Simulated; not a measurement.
# Decaying states in the gap of Zn5Se2S3, part 2 of 2

Wanted: the relaxed cell of Zn5Se2S3, its band edges and its decay constants. It is built by putting Se for part of the S in the ZnS structure of space group R3m, with the volume rescaled by atomic radii. The parent structure comes from the Materials Project.

PBE DFT, plane waves, PAW files (the session's first sound run).

So far, gap on the k-mesh (eV): step 3 (the bulk crystal and its band edges, PBE) 1.35; step 6 (LDA) 1.11.

The structure was built from a prototype and need not be the compound's stable phase.

## Step 7: Complex bands at another level

This step: LDA DFT, plane waves, PAW files; complex bands by layer matching along the plane's normal.

The complex bands at that level, over its own gap, at (0, 0) and (0.5, 0).

File input.yaml:

```yaml
crystal:
  lattice:
    - [3.92753478, 0.0, 0.0]
    - [1.96376739, 3.401344894, 0.0]
    - [1.96376739, -1.133781631, 16.098236733]
  atoms:
    - { symbol: Zn, position: [0.2002885778, 0.3998557111, 0.1995671333] }
    - { symbol: Zn, position: [0.7265703852, 0.1367148074, 0.4101444222] }
    - { symbol: Zn, position: [0.9310768234, 0.5344615883, 0.6033847649] }
    - { symbol: Zn, position: [0.0071326572, 0.9964336714, 0.9893010142] }
    - { symbol: Zn, position: [0.4688484738, 0.2655757631, 0.7967272893] }
    - { symbol: S, position: [0.104739122, 0.947630439, 0.842891317] }
    - { symbol: S, position: [0.5666882214, 0.2166558893, 0.6499676679] }
    - { symbol: Se, position: [0.3027578948, 0.3486210526, 0.0458631578] }
    - { symbol: S, position: [0.029100772, 0.485449614, 0.456348842] }
    - { symbol: Se, position: [0.8294790724, 0.0852604638, 0.2557813914] }
kpoints:
  mp_grid: { grid: [8, 8, 8] }
scf:
  occupations: { method: fixed }
hamiltonian:
  xc: lda
output:
  eigenvalues: true
  transmission:
    leads: [[0, 0]]
    kpoints: [[0.0, 0.0], [0.5, 0.0]]
    e_range: [-1.0, 2.11]
    de: 0.05
```

Run with:

```sh
> dft run input.yaml --threads 2 --pin off --max-ram 4096MiB --backend cpu --events-out ev --progress --plain --runs-dir out
```

Wall time 56 s (2 threads of Arm Neoverse V2, shared host); peak memory 0.85 GiB.

This step gave:

```
level to which the leads are filled                       : 0.5549 eV from the Fermi level
decay constant at the filling level, zone centre          : 0.1001 Å⁻¹
decay constant at the filling level, slowest listed point : 0.1001 Å⁻¹
```

K parallel (0, 0); values up to 1.119 1/Å, a degenerate pair printed once or twice; energies at which all values exceed this have no row. Im kz of the slowest decaying states against energy, zero at the highest filled level on the SCF mesh:

| energy (eV) | decay 1 (Å⁻¹) | decay 2 (Å⁻¹) | decay 3 (Å⁻¹) | decay 4 (Å⁻¹) |
| --- | --- | --- | --- | --- |
| -1.00 | 0.164 | - | - | - |
| -0.90 | 0.161 | - | - | - |
| -0.75 | 0.0774 | - | - | - |
| -0.65 | 0.168 | - | - | - |
| -0.50 | 0.169 | - | - | - |
| -0.40 | 0.031 | - | - | - |
| -0.25 | 0.0591 | 0.203 | 1.11 | - |
| -0.15 | 0.0747 | 0.223 | 1.06 | - |
| 0.00 | 0.0218 | 0.0896 | 1.00 | - |
| 0.10 | 0.096 | 0.281 | 0.965 | - |
| 0.25 | 0.102 | 0.368 | 0.917 | - |
| 0.35 | 0.103 | 0.406 | 0.887 | - |
| 0.50 | 0.102 | 0.451 | 0.843 | - |
| 0.60 | 0.0982 | 0.475 | 0.814 | - |
| 0.75 | 0.0890 | 0.505 | 0.772 | - |
| 0.85 | 0.0792 | 0.522 | 0.744 | - |
| 1.00 | 0.0549 | 0.544 | 0.701 | 1.12 |
| 1.10 | 0.0169 | 0.557 | 0.671 | 1.10 |
| 1.25 | 0.574 | 0.626 | 1.09 | - |
| 1.35 | 0.584 | 0.595 | 1.07 | - |
| 1.50 | 0.545 | 0.598 | 1.05 | - |
| 1.60 | 0.509 | 0.605 | 1.04 | - |
| 1.75 | 0.449 | 0.616 | 1.02 | - |
| 1.85 | 0.0102 | 0.402 | 0.622 | 1.01 |
| 2.00 | 0.315 | 0.629 | 0.986 | - |
| 2.10 | 0.221 | 0.633 | 0.972 | - |

K parallel (0, 0). Table of Re kz of states that move upwards, channel 1 by energy, zero at the highest filled level on the SCF mesh:

| energy (eV) | Re kz of states that move upwards, channel 1 (Å⁻¹) |
| --- | --- |
| -1.00 | -0.155 |
| -0.90 | -0.138 |
| -0.85 | -0.129 |
| -0.75 | -0.111 |
| -0.65 | -0.0919 |
| -0.60 | -0.0815 |
| -0.50 | -0.0574 |
| -0.40 | -0.0175 |
| -0.35 | - |
| -0.25 | - |
| -0.15 | - |
| -0.10 | - |
| 0.00 | - |
| 0.10 | - |
| 0.15 | - |
| 0.25 | - |
| 0.35 | - |
| 0.40 | - |
| 0.50 | - |
| 0.60 | - |
| 0.70 | - |
| 0.75 | - |
| 0.85 | - |
| 0.95 | - |
| 1.00 | - |
| 1.10 | - |
| 1.20 | 0.0539 |
| 1.25 | 0.0685 |
| 1.35 | 0.0930 |
| 1.45 | 0.115 |
| 1.50 | 0.125 |
| 1.60 | 0.146 |
| 1.70 | 0.166 |
| 1.75 | 0.177 |
| 1.85 | - |
| 1.95 | -0.176 |
| 2.00 | -0.163 |
| 2.10 | -0.135 |

K parallel (0.5, 0); values up to 1.119 1/Å, a degenerate pair printed once or twice; energies at which all values exceed this have no row. Table of Im kz of the slowest decaying states by energy, zero at the highest filled level on the SCF mesh:

| energy (eV) | decay 1 (Å⁻¹) | decay 2 (Å⁻¹) | decay 3 (Å⁻¹) | decay 4 (Å⁻¹) |
| --- | --- | --- | --- | --- |
| -1.00 | 0.212 | 0.215 | - | - |
| -0.90 | 0.169 | 0.223 | 0.226 | - |
| -0.75 | 0.238 | 0.241 | 0.258 | 1.11 |
| -0.65 | 0.245 | 0.249 | 0.295 | 1.09 |
| -0.50 | 0.255 | 0.258 | 0.338 | 1.06 |
| -0.40 | 0.260 | 0.263 | 0.361 | 1.04 |
| -0.25 | 0.266 | 0.270 | 0.389 | 1.01 |
| -0.15 | 0.270 | 0.273 | 0.406 | 0.987 |
| 0.00 | 0.274 | 0.276 | 0.427 | 0.958 |
| 0.10 | 0.275 | 0.278 | 0.439 | 0.939 |
| 0.25 | 0.277 | 0.279 | 0.455 | 0.910 |
| 0.35 | 0.277 | 0.279 | 0.464 | 0.891 |
| 0.50 | 0.276 | 0.278 | 0.476 | 0.863 |
| 0.60 | 0.275 | 0.276 | 0.483 | 0.844 |
| 0.75 | 0.273 | 0.273 | 0.492 | 0.815 |
| 0.85 | 0.270 | 0.270 | 0.498 | 0.796 |
| 1.00 | 0.265 | 0.265 | 0.504 | 0.766 |
| 1.10 | 0.260 | 0.262 | 0.508 | 0.746 |
| 1.25 | 0.253 | 0.255 | 0.513 | 0.715 |
| 1.35 | 0.247 | 0.249 | 0.516 | 0.695 |
| 1.50 | 0.236 | 0.239 | 0.518 | 0.662 |
| 1.60 | 0.228 | 0.232 | 0.520 | 0.640 |
| 1.75 | 0.214 | 0.219 | 0.521 | 0.606 |
| 1.85 | 0.203 | 0.209 | 0.522 | 0.582 |
| 2.00 | 0.184 | 0.191 | 0.522 | 0.545 |
| 2.10 | 0.168 | 0.177 | 0.519 | 0.521 |

At the listed wavevectors the last open channel is at -0.40 eV and the next at +1.15 eV on the grid, wider than the gap, since narrow bands can fall between grid energies. At +0.55 eV, the grid energy nearest the filling level (the middle of the gap on the SCF mesh), the slowest state at the listed wavevectors decays with κ = 0.100 Å⁻¹, its amplitude falling by e over 10.0 Å; the first such run, plane (001), gave 0.116 Å⁻¹.

## Step 8: A repeat with changed settings

This step: PBE DFT, plane waves, PAW files; complex bands by layer matching along the plane's normal; changed: magnetization = {"spin_polarized": true, "spin_orbit": true}, hamiltonian.pseudopotentials = {"kind": "nc"}, scf.max_iter = 100.

This run repeats an earlier one, its twin (the complex run, plane (001)), with four settings changed (scf.max_iter, hamiltonian.pseudopotentials.kind, magnetization.spin_polarized, magnetization.spin_orbit; files written aside). The setting was drawn as a possible misstep, on purpose. Where the input is shown as a difference, that is against the step before, not the twin.

input.yaml: that of step 7 with these lines changed.

```diff
@@ -20,4 +20,6 @@
   occupations: { method: fixed }
+  max_iter: 100
 hamiltonian:
-  xc: lda
+  xc: pbe
+  pseudopotentials: { kind: nc }
 output:
@@ -27,3 +29,6 @@
     kpoints: [[0.0, 0.0], [0.5, 0.0]]
-    e_range: [-1.0, 2.11]
-    de: 0.05
+    e_range: [-1.0, 2.35]
+    de: 0.06
+magnetization:
+  spin_polarized: true
+  spin_orbit: true
```

Run time: 0.02 s. Hardware: 2 threads; peak memory 0.031 GiB.

The program refused the input before any cycle.

The program's message: “Error: 2 input errors — fix all and re-run”

The change that led to it: magnetization and hamiltonian.pseudopotentials = {"kind": "nc"}.

## Step 9: Results

```
band gap                                         : 1.35 eV
least decay constant at mid-gap, normal to (001) : 0.116 Å⁻¹
least decay constant on a mesh, normal to (001)  : 0.116 Å⁻¹
least decay constant, LDA                        : 0.100 Å⁻¹
```

In words: With PBE, the slowest decay at the wavevectors tried is κ = 0.116 Å⁻¹, normal to (001). Through such a film the transmission near mid-gap falls as exp(−2κd), a factor of ten every 9.9 Å. A free electron under a barrier of half the gap would need a mass of 0.076 mₑ to decay at this rate. With LDA the gap goes from 1.35 to 1.11 eV and the decay constant, over the first 2 listed wavevectors, from 0.116 to 0.100 Å⁻¹. The compound is made up by substitution; its stability against other phases and against distortions of the cell's symmetry was not tested. A semilocal functional narrows gaps, so real decay constants are likely larger.

[Logs are printed without paths, hosts, clocks, repeated set-up lines and the standing remarks that a program may print on its own settings, such as how far it seeks lower states.]

[Hosts, paths, dates, database ids (printed as entryN), source tags and the programs' standing remarks are cut or masked in the printed files.]

[New means built here by substitution; the compound itself may be known and measured.]
